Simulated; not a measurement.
## How fast states decay through TlS3I

A new crystal, TlS3I: structure, gap and complex bands. It is built by putting S for O in the TlIO3 structure of space group R3m, with the volume rescaled by atomic radii. The parent structure comes from the Materials Project.

Calculated with an electronic-structure code; r2SCAN DFT, plane waves, PAW files, in the first sound run; inputs show where later runs differ.

Most raw output is cut from this account.

The structure was built from a prototype and need not be the compound's stable phase.

### 1. Set-up

It takes space group R3m (No. 160, trigonal). Conventional cell: a = 7.051 Å, b = 7.051 Å, c = 8.913 Å, α = 90.00°, β = 90.00°, γ = 120.00°. Nearest to Tl lie 3 S at 3.29 Å. I has 3 S at 2.03 Å nearest. S has 1 I at 2.03 Å and 1 Tl at 3.29 Å nearest. It derives from TlIO3. S for O in the TlIO3 structure of space group R3m. Farther neighbours and most contacts between anions are not listed.

### 2. Relaxing the new crystal

The substituted atoms don't fit the parent's cell, so cell and atoms relax together. A small smearing keeps the run stable in case the gap closes on the way.

Input file input.yaml:

```yaml
crystal:
  lattice:
    - [3.5254223749, 2.0354035572, 2.9711651077]
    - [-3.5254223749, 2.0354035572, 2.9711651077]
    - [0.0, -4.0708071143, 2.9711651077]
  atoms:
    - { symbol: Tl, position: [0.00875085, 0.00875085, 0.00875085] }
    - { symbol: I, position: [0.50186733, 0.50186733, 0.50186733] }
    - { symbol: S, position: [0.90328765, 0.46189709, 0.46189709] }
    - { symbol: S, position: [0.46189709, 0.90328765, 0.46189709] }
    - { symbol: S, position: [0.46189709, 0.46189709, 0.90328765] }
kpoints:
  mp_grid: { grid: [4, 4, 4] }
scf:
  occupations: { method: gaussian, width: 0.03 }
hamiltonian:
  xc: r2scan
output:
  forces: true
  stress: true
relax:
  f_tol: 0.02
  max_steps: 60
  cell: {}
```

Launch:

```
> dft run input.yaml --threads 2 --pin off --max-ram 4096MiB --backend cpu --events-out ev --progress --plain --runs-dir out
```

Elapsed: 28 s, on 2 threads of Intel Xeon Platinum 8559C (Emerald Rapids), shared host; peak memory 0.68 GiB; 55 s of CPU time.

Step by step:

```csv
step,energy less that of the first step (eV),largest force component (eV/Å),pressure (GPa),volume (Å³)
1,0.0000,8.9850,23.96,127.92
2,-2.8057,0.7613,3.14,136.18
3,-3.1148,0.3359,1.31,141.72
4,-3.2253,0.1283,0.34,148.09
5,-3.2893,0.0667,0.12,152.49
6,-3.3225,0.2420,0.44,153.81
7,-3.3295,0.0825,0.23,155.65
8,-3.3307,0.0131,0.03,156.05
9,-3.3308,0.0037,0.00,156.41
10*,-3.3353,0.0038,0.02,156.41
```

Relaxation steps marked * repeat the geometry before them on a plane-wave basis chosen anew for their cell, so energy and pressure can jump there.

Forces are held to the 6 operations that the run works with; a distortion that breaks them can't arise in this run.

```csv
cell as run,before,after,change
a (Å),5.040,5.451,+8.2 %
b (Å),5.040,5.451,+8.2 %
c (Å),5.040,5.451,+8.2 %
α (°),88.78,80.89,-8.9 %
β (°),88.78,80.89,-8.9 %
γ (°),88.78,80.89,-8.9 %
volume (Å³/atom),25.58,31.28,+22.3 %
```

The atoms that moved most (Å, as changes of fractional coordinates times the final cell):

```csv
atom,dx,dy,dz,length
S5,0.000,-0.352,-0.097,0.365
S3,0.305,0.176,-0.097,0.365
S4,-0.305,0.176,-0.097,0.365
I2,0.000,0.000,0.196,0.196
Tl1,0.000,0.000,0.096,0.096
```

The relaxed structure:

```cif
data_structure
_symmetry_space_group_name_H-M 'P 1'
_symmetry_Int_Tables_number 1
_cell_length_a 5.4508
_cell_length_b 5.4508
_cell_length_c 5.4508
_cell_angle_alpha 80.887
_cell_angle_beta 80.887
_cell_angle_gamma 80.887
_cell_volume 156.41
loop_
_atom_site_label
_atom_site_type_symbol
_atom_site_fract_x
_atom_site_fract_y
_atom_site_fract_z
_atom_site_occupancy
Tl1 Tl 0.01758 0.01758 0.01758 1
I2 I 0.51995 0.51995 0.51995 1
S3 S 0.95180 0.42418 0.42418 1
S4 S 0.42418 0.95180 0.42418 1
S5 S 0.42418 0.42418 0.95180 1
```

Numbers from this step:

* free energy: -21702.2175 eV
* Fermi energy: 4.384 eV
* pressure: 0.01755 GPa

The largest force component on a free atom ends at 0.0038 eV/Å.

### 3. Band edges

The energy window and the wavevectors of the next steps follow from the band edges, so these are searched first, off the mesh as well.

Input file input.yaml:

```yaml
crystal:
  lattice:
    - [3.5359486104, 2.041480882, 3.6112169548]
    - [-3.5359486104, 2.041480882, 3.6112169548]
    - [0.0, -4.082961764, 3.6112169548]
  atoms:
    - { symbol: Tl, position: [0.0175755699, 0.0175755699, 0.0175755699] }
    - { symbol: I, position: [0.5199542218, 0.5199542218, 0.5199542218] }
    - { symbol: S, position: [0.9518046106, 0.4241828039, 0.4241828039] }
    - { symbol: S, position: [0.4241828039, 0.9518046106, 0.4241828039] }
    - { symbol: S, position: [0.4241828039, 0.4241828039, 0.9518046106] }
kpoints:
  mp_grid: { grid: [6, 6, 6] }
  band_path: { path: [VBM, CBM], npoints: 30 }
scf:
  occupations: { method: fixed }
hamiltonian:
  xc: r2scan
output:
  eigenvalues: true
  write_potential: true
  write_density: true
  volumetric_format: npy
  elf: true
```

Wall time 15 s (2 threads); peak memory 0.68 GiB; 28 s of CPU time.

This step gave:

- free energy: -21702.2280 eV
- Fermi energy: 4.113 eV
- gap on the k-mesh: 0.5382 eV
- gap on path: 0.5382 eV, by band count; negative where bands overlap
- direct gap on path: 0.5382 eV
- edge places on path: 0, 0 1/A along the path

Levels at VBM (eV): -5.31, -4.79, -4.79, -3.64, -2.22, -2.22, -0.46, -0.27, -0.27, 0.00, 0.54, 1.52, 1.52, 4.98, 5.85.

Electrostatic potential energy in the ac plane of the cell as run, not the conventional one, at fractional y = 0.424, with atoms of S within 0.2 Å of it. With pseudopotentials it is smooth inside the atoms' cores, unlike the true potential.

Ten even steps from '0' (-33 eV) to '9' (10 eV), each cell a mean:
```
999840202899999
999961003899999
999986336899999
999998767899999
999997544689999
899986333368888
589986356347632
048987445346300
027998643357302
038999876678610
478999988899864
899999999999998
999988789999999
999973248999999
999840005899999
```
Columns run along a (5.5 Å; values clipped at the 3rd and 97th percentile), rows up along c (5.5 Å). Atoms in or near the plane, at fractional coordinates: S at (0.95, 0.42), S at (0.42, 0.95).

Valence density in the ac plane of the cell as run, not the conventional one, at fractional y = 0.424, with atoms of S within 0.2 Å of it. It is the smooth field of the valence electrons, not physical close to the nuclei.

Ten steps, logarithmic in the rise over the least value, from '0' (0.0 e/Å³) to '9' (5.5 e/Å³), each cell a mean:
```
002466356421000
001356566421000
001245665421000
000124555421111
210124565432222
421124677644444
642124699755566
653224689765665
554223566655653
654212344444566
543111222222456
432112221111234
211234432100112
011345554210000
002456566420000
```
Columns run along a (5.5 Å), rows up along c (5.5 Å). Atoms in or near the plane, at fractional coordinates: S at (0.95, 0.42), S at (0.42, 0.95).

ELF in the ac plane of the cell as run, not the conventional one, at fractional y = 0.424, with atoms of S within 0.2 Å of it. It is the smooth field of the valence electrons, not physical close to the nuclei.

Values, 15 rows by 15 columns, each cell a mean:
```
0.02 0.12 0.56 0.85 0.89 0.56 0.03 0.32 0.85 0.87 0.69 0.26 0.03 0.01 0.01
0.02 0.08 0.45 0.78 0.86 0.71 0.29 0.39 0.77 0.78 0.56 0.19 0.03 0.01 0.01
0.02 0.03 0.20 0.52 0.69 0.72 0.65 0.66 0.70 0.59 0.32 0.08 0.02 0.03 0.03
0.16 0.05 0.05 0.18 0.37 0.51 0.61 0.65 0.62 0.48 0.23 0.08 0.08 0.19 0.26
0.61 0.29 0.06 0.07 0.23 0.44 0.53 0.55 0.54 0.48 0.35 0.23 0.32 0.56 0.69
0.86 0.69 0.23 0.08 0.33 0.57 0.58 0.52 0.49 0.49 0.48 0.48 0.59 0.78 0.87
0.91 0.85 0.48 0.12 0.41 0.70 0.66 0.50 0.41 0.49 0.54 0.62 0.70 0.77 0.85
0.71 0.86 0.63 0.17 0.35 0.76 0.74 0.61 0.50 0.52 0.55 0.65 0.66 0.39 0.32
0.31 0.76 0.66 0.22 0.19 0.67 0.81 0.74 0.66 0.58 0.53 0.61 0.65 0.29 0.03
0.63 0.77 0.63 0.21 0.08 0.34 0.67 0.76 0.70 0.57 0.44 0.51 0.72 0.71 0.56
0.88 0.80 0.51 0.13 0.04 0.08 0.19 0.35 0.41 0.33 0.23 0.37 0.69 0.86 0.89
0.82 0.61 0.24 0.08 0.13 0.21 0.22 0.17 0.12 0.08 0.07 0.18 0.52 0.78 0.85
0.46 0.21 0.09 0.24 0.51 0.63 0.66 0.63 0.48 0.23 0.06 0.05 0.20 0.45 0.56
0.09 0.05 0.21 0.61 0.80 0.77 0.76 0.86 0.85 0.69 0.29 0.05 0.03 0.08 0.12
0.02 0.09 0.46 0.82 0.88 0.63 0.31 0.71 0.91 0.86 0.61 0.16 0.02 0.02 0.02
```
Columns run along a (5.5 Å), rows up along c (5.5 Å). Atoms in or near the plane, at fractional coordinates: S at (0.95, 0.42), S at (0.42, 0.95).

The searched edges give 0.538 eV, as on the mesh.

### 4. Decaying states in the gap, plane (110), k-mesh 6×6×6

This step: r2SCAN DFT, plane waves, PAW files; complex bands by layer matching along the plane's normal.

The same crystal is laid in a cell whose first two vectors span the (110) plane (indices of the standard conventional cell, whose axes can be ordered otherwise than in the bulk input). At fixed energy and wavevector in the plane the solver finds all kz, real and complex. A few wavevectors are listed, (0, 0) and (-0.5, 0) in units of the plane's reciprocal vectors; the slowest state needn't be among them.

Input file input.yaml:

```yaml
crystal:
  lattice:
    - [5.450822384, 0.0, 0.0]
    - [1.726564977, 8.114992405, 0.0]
    - [0.863282488, 4.057496202, 3.53594861]
  atoms:
    - { symbol: Tl, position: [0.0175755699, 0.0175755699, 0.0] }
    - { symbol: I, position: [0.5199542218, 0.5199542218, 0.0] }
    - { symbol: S, position: [0.4241828039, 0.4241828039, 0.5276218067] }
    - { symbol: S, position: [0.9518046106, 0.4241828039, 0.0] }
    - { symbol: S, position: [0.4241828039, 0.9518046106, 0.4723781933] }
kpoints:
  mp_grid: { grid: [6, 6, 6] }
scf:
  occupations: { method: fixed }
hamiltonian:
  xc: r2scan
output:
  eigenvalues: true
  transmission:
    leads: [[0, 0]]
    kpoints: [[0.0, 0.0], [-0.5, 0.0]]
    e_range: [-1.0, 1.54]
    de: 0.05
```

It took 83 s on 2 threads; peak memory 1.9 GiB.

This step gave:

```
level to which the leads are filled                       : 0.2691 eV from the Fermi level
decay constant at the filling level, zone centre          : 0.1515 Å⁻¹
decay constant at the filling level, slowest listed point : 0.0963 Å⁻¹
```

K parallel (0, 0); values up to 1.5 1/Å, a degenerate pair printed once or twice; energies at which all values exceed this have no row. The Im kz of the slowest decaying states by energy, zero at the highest filled level on the SCF mesh:

```csv
energy (eV),decay 1 (Å⁻¹),decay 2 (Å⁻¹),decay 3 (Å⁻¹),decay 4 (Å⁻¹)
-1.000,0.0356,0.0898,0.171,0.321
-0.800,0.0583,0.0776,0.154,0.306
-0.600,0.0909,0.186,0.320,0.398
-0.400,0.142,0.208,0.214,0.339
-0.200,0.129,0.199,0.232,0.264
0.000,0.116,0.175,0.230,0.264
0.200,0.147,0.184,0.245,0.294
0.400,0.160,0.181,0.253,0.315
0.600,0.161,0.169,0.255,0.330
0.800,0.149,0.151,0.253,0.339
1.000,0.117,0.130,0.247,0.344
1.200,0.0532,0.0887,0.238,0.345
1.400,0.225,0.343,0.366,0.460
```

K parallel (0, 0). The Re kz of states that move upwards by energy, zero at the highest filled level on the SCF mesh:

```csv
energy (eV),channel 1 (Å⁻¹),channel 2 (Å⁻¹),channel 3 (Å⁻¹),channel 4 (Å⁻¹),channel 5 (Å⁻¹)
-1.00,-0.829,0.180,0.631,-,-
-0.90,-0.715,-0.354,0.268,0.539,0.671
-0.75,0.729,-,-,-,-
-0.60,-0.292,0.632,0.821,-,-
-0.50,-0.207,0.690,-,-,-
-0.40,-0.130,0.739,-,-,-
-0.25,0.820,-,-,-,-
-0.10,-,-,-,-,-
0.00,-,-,-,-,-
0.10,-,-,-,-,-
0.25,-,-,-,-,-
0.40,-,-,-,-,-
0.50,-,-,-,-,-
0.60,-,-,-,-,-
0.75,-,-,-,-,-
0.90,-,-,-,-,-
1.00,-,-,-,-,-
1.10,-,-,-,-,-
1.25,0.0158,-,-,-,-
1.40,-0.827,0.102,-,-,-
1.50,-0.785,0.134,-,-,-
```

K parallel (-0.5, 0); values up to 1.5 1/Å, a degenerate pair printed once or twice; energies at which all values exceed this have no row. The Im kz of the slowest decaying states by energy, zero at the highest filled level on the SCF mesh:

```csv
energy (eV),decay 1 (Å⁻¹),decay 2 (Å⁻¹),decay 3 (Å⁻¹),decay 4 (Å⁻¹)
-1.000,0.137,0.253,0.584,0.706
-0.800,0.0226,0.235,0.359,0.689
-0.600,0.196,0.409,0.699,0.877
-0.400,0.106,0.146,0.387,0.738
-0.200,0.0555,0.143,0.192,0.246
0.000,0.00326,0.0974,0.166,0.290
0.200,0.0977,0.157,0.182,0.307
0.400,0.0784,0.193,0.218,0.360
0.600,0.200,0.206,0.357,0.426
0.800,0.192,0.203,0.354,0.451
1.000,0.173,0.203,0.349,0.469
1.200,0.144,0.200,0.343,0.482
1.400,0.0866,0.0980,0.193,0.336
```

K parallel (-0.5, 0). Table of Re kz of states that move upwards by energy, zero at the highest filled level on the SCF mesh:

```csv
energy (eV),channel 1 (Å⁻¹),channel 2 (Å⁻¹),channel 3 (Å⁻¹),channel 4 (Å⁻¹),channel 5 (Å⁻¹)
-1.00,-0.331,-0.185,0.287,0.374,0.555
-0.90,-0.159,0.334,0.421,0.614,-
-0.80,0.394,0.462,0.658,-,-
-0.70,-0.0873,0.291,0.453,0.503,0.695
-0.60,-0.0196,0.395,0.518,0.546,0.730
-0.50,0.496,0.580,0.625,0.765,-
-0.40,0.604,0.625,0.800,-,-
-0.30,0.668,0.752,0.847,-,-
-0.20,0.715,-,-,-,-
-0.10,0.771,-,-,-,-
0.00,-,-,-,-,-
0.10,-,-,-,-,-
0.20,-,-,-,-,-
0.30,-,-,-,-,-
0.40,-,-,-,-,-
0.50,-,-,-,-,-
0.60,-0.826,-,-,-,-
0.70,-0.781,-,-,-,-
0.80,-0.744,-,-,-,-
0.90,-0.710,-,-,-,-
1.00,-0.678,-,-,-,-
1.10,-0.646,-,-,-,-
1.20,-0.616,-,-,-,-
1.30,-0.585,-,-,-,-
1.40,-0.553,-,-,-,-
1.50,-0.520,-,-,-,-
```

At the listed wavevectors the last open channel is at -0.05 eV and the next at +0.55 eV on the grid. At +0.25 eV, the grid energy nearest the filling level (the middle of the gap on the SCF mesh), the slowest state at the listed wavevectors decays with κ = 0.0963 Å⁻¹, its amplitude falling by e over 10 Å. Through 1 nm of this crystal that state's transmission falls by exp(−2 × 0.0963 Å⁻¹ × 10 Å) = 0.15.

### 5. Decay over the two-dimensional zone

The listed points could miss the slowest state, so one energy near mid-gap is solved on a mesh of 8×8.

input.yaml, as its differences from that of step 4:

```diff
@@ -19,6 +19,2 @@
   eigenvalues: true
-  transmission:
-    leads: [[0, 0]]
-    kpoints: [[0.0, 0.0], [-0.5, 0.0]]
-    e_range: [-1.0, 1.54]
-    de: 0.05
+  transmission: { leads: [[0, 0]], kmesh: [8, 8], e_range: [0.27, 0.28], de: 0.05 }
```

Wall time 2.1 min (2 threads); peak memory 1.9 GiB; 4.1 min of CPU time.

Numbers from this step:

```yaml
least_decay_constant_on_the_mesh: 0.0951 Å⁻¹
```

Slowest decay constant (1/Å; 0 where a channel is open) over k1 and k2. At 0.2700 eV from the Fermi level.

Ten even steps from '0' (0.095) to '9' (0.196):
```
66789876
44677765
13566553
02455542
13556653
45677764
66789876
77899987
```
Columns: k1 (b1) from -0.5 to 0.375; rows upwards: k2 (b2) from -0.5 to 0.375.

The least value on the mesh is 0.0951 Å⁻¹ at +0.27 eV. At that energy the listed points give about 0.0949 Å⁻¹ by interpolation, so the mesh holds no clearly slower state.

### 6. Decaying states in the gap, plane (101), k-mesh 4×4×4

The same for the (101) plane, at (0, 0), (-0.5, -0.5) and (0.5, 0), to see how the decay depends on direction.

Input file input.yaml:

```yaml
crystal:
  lattice:
    - [5.450822384, 0.0, 0.0]
    - [0.863282488, 5.382026385, 0.0]
    - [0.863282488, 0.73584605, 5.33148559]
  atoms:
    - { symbol: Tl, position: [0.0175755699, 0.0175755699, 0.0175755699] }
    - { symbol: I, position: [0.5199542218, 0.5199542218, 0.5199542218] }
    - { symbol: S, position: [0.4241828039, 0.4241828039, 0.9518046106] }
    - { symbol: S, position: [0.9518046106, 0.4241828039, 0.4241828039] }
    - { symbol: S, position: [0.4241828039, 0.9518046106, 0.4241828039] }
kpoints:
  mp_grid: { grid: [4, 4, 4] }
scf:
  occupations: { method: fixed }
hamiltonian:
  xc: r2scan
output:
  eigenvalues: true
  transmission:
    leads: [[0, 0]]
    kpoints: [[0.0, 0.0], [-0.5, -0.5], [0.5, 0.0]]
    e_range: [-1.0, 1.54]
    de: 0.06
```

Wall time 46 s (2 threads); peak memory 1.2 GiB.

A gap read on the k-mesh alone can miss the band edges.

Numbers from this step:

```yaml
free_energy: -21702.2175 eV
fermi_energy: 4.116 eV
gap_on_the_k_mesh: 0.5363 eV
level_to_which_the_leads_are_filled: 0.2681 eV from the Fermi level
decay_constant_at_the_filling_level_zone_centre: 0.2170 Å⁻¹
decay_constant_at_the_filling_level_slowest_listed_point: 0.1041 Å⁻¹
```

K parallel (0, 0); values up to 1.5 1/Å, a degenerate pair printed once or twice; energies at which all values exceed this have no row. The Im kz of the slowest decaying states by energy, zero at the highest filled level on the SCF mesh:

```csv
energy (eV),decay 1 (Å⁻¹),decay 2 (Å⁻¹),decay 3 (Å⁻¹),decay 4 (Å⁻¹)
-1.00,0.100,0.207,0.623,0.697
-0.82,0.163,0.285,0.567,0.719
-0.64,0.0918,0.192,0.250,0.545
-0.46,0.167,0.210,0.482,0.542
-0.28,0.0901,0.209,0.219,0.545
-0.10,0.202,0.223,0.237,0.548
0.02,0.223,0.238,0.251,0.551
0.08,0.222,0.253,0.257,0.552
0.26,0.217,0.272,0.286,0.554
0.44,0.207,0.283,0.309,0.555
0.62,0.192,0.290,0.325,0.554
0.80,0.170,0.295,0.337,0.553
0.98,0.137,0.297,0.345,0.550
1.16,0.0809,0.296,0.35,0.546
1.34,0.293,0.352,0.542,0.675
1.52,0.286,0.351,0.536,0.656
```

K parallel (-0.5, -0.5); values up to 1.5 1/Å, a degenerate pair printed once or twice; energies at which all values exceed this have no row. The Im kz of the slowest decaying states by energy, zero at the highest filled level on the SCF mesh:

```csv
energy (eV),decay 1 (Å⁻¹),decay 2 (Å⁻¹),decay 3 (Å⁻¹),decay 4 (Å⁻¹)
-1.00,0.0702,0.305,0.512,0.685
-0.82,0.144,0.364,0.675,1.02
-0.64,0.129,0.299,0.659,0.959
-0.46,0.0267,0.224,0.625,0.881
-0.28,0.186,0.320,0.487,0.787
-0.10,0.0891,0.203,0.361,0.582
0.02,0.0547,0.105,0.206,0.378
0.08,0.104,0.109,0.207,0.385
0.26,0.104,0.166,0.206,0.399
0.44,0.0716,0.195,0.202,0.408
0.62,0.194,0.208,0.412,0.649
0.80,0.181,0.211,0.411,0.636
0.98,0.162,0.202,0.406,0.623
1.16,0.136,0.180,0.395,0.610
1.34,0.0312,0.0987,0.138,0.320
1.52,0.280,0.427,0.582,0.838
```

K parallel (-0.5, -0.5). Table of Re kz of states that move upwards by energy, zero at the highest filled level on the SCF mesh:

```csv
energy (eV),channel 1 (Å⁻¹),channel 2 (Å⁻¹),channel 3 (Å⁻¹)
-1.00,0.294,0.429,-
-0.94,0.323,0.458,-
-0.82,0.376,0.506,-
-0.76,0.401,0.528,-
-0.64,0.451,0.570,-
-0.58,-0.587,0.476,-
-0.46,-0.558,0.530,-
-0.40,-0.526,0.562,-
-0.28,-0.496,-0.455,-
-0.22,-,-,-
-0.16,0.497,-,-
-0.04,-0.511,-,-
0.02,-,-,-
0.14,-,-,-
0.20,-,-,-
0.32,-,-,-
0.38,-,-,-
0.50,-,-,-
0.56,-0.389,-,-
0.68,-0.324,-,-
0.74,-0.299,-,-
0.80,-0.275,-,-
0.92,-0.226,-,-
0.98,-0.200,-,-
1.10,-0.142,-,-
1.16,-0.106,-,-
1.28,-0.00337,-,-
1.34,-,-,-
1.46,-,-,-
1.52,-0.417,-0.412,-
```

K parallel (0.5, 0); values up to 1.5 1/Å, a degenerate pair printed once or twice; energies at which all values exceed this have no row. The Im kz of the slowest decaying states by energy, zero at the highest filled level on the SCF mesh:

```csv
energy (eV),decay 1 (Å⁻¹),decay 2 (Å⁻¹),decay 3 (Å⁻¹),decay 4 (Å⁻¹)
-1.00,0.0821,0.129,0.408,0.417
-0.88,0.0547,0.207,0.316,0.439
-0.82,0.0528,0.255,0.350,0.438
-0.70,0.390,0.427,0.442,1.16
-0.58,0.0423,0.440,0.467,0.468
-0.52,0.0888,0.0932,0.456,0.479
-0.40,0.144,0.146,0.478,0.500
-0.28,0.172,0.176,0.493,0.513
-0.22,0.181,0.188,0.499,0.518
-0.10,0.107,0.196,0.209,0.506
0.02,0.148,0.209,0.225,0.511
0.08,0.160,0.216,0.232,0.513
0.20,0.174,0.232,0.244,0.515
0.32,0.179,0.246,0.253,0.515
0.44,0.179,0.258,0.260,0.514
0.50,0.178,0.263,0.264,0.513
0.62,0.173,0.268,0.271,0.509
0.74,0.165,0.272,0.277,0.505
0.80,0.160,0.273,0.278,0.503
0.92,0.147,0.274,0.279,0.497
1.04,0.130,0.274,0.278,0.491
1.10,0.119,0.273,0.276,0.487
1.22,0.0873,0.270,0.271,0.479
1.34,0.262,0.267,0.471,0.525
1.40,0.257,0.265,0.466,0.523
1.52,0.244,0.259,0.456,0.519
```

At the listed wavevectors the last open channel is at -0.04 eV and the next at +0.56 eV on the grid. At +0.26 eV, the grid energy nearest the filling level (the middle of the gap on the SCF mesh), the slowest state at the listed wavevectors decays with κ = 0.104 Å⁻¹, its amplitude falling by e over 9.6 Å; the first such run, plane (110), gave 0.0963 Å⁻¹.

(Continued in part 2 of 2.)

[Logs are printed without paths, hosts, clocks, repeated set-up lines and the standing remarks that a program may print on its own settings, such as how far it seeks lower states.]

[Hosts, paths, dates, database ids (printed as entryN), source tags and the programs' standing remarks are cut or masked in the printed files.]

[New means built here by substitution; the compound itself may be known and measured.]
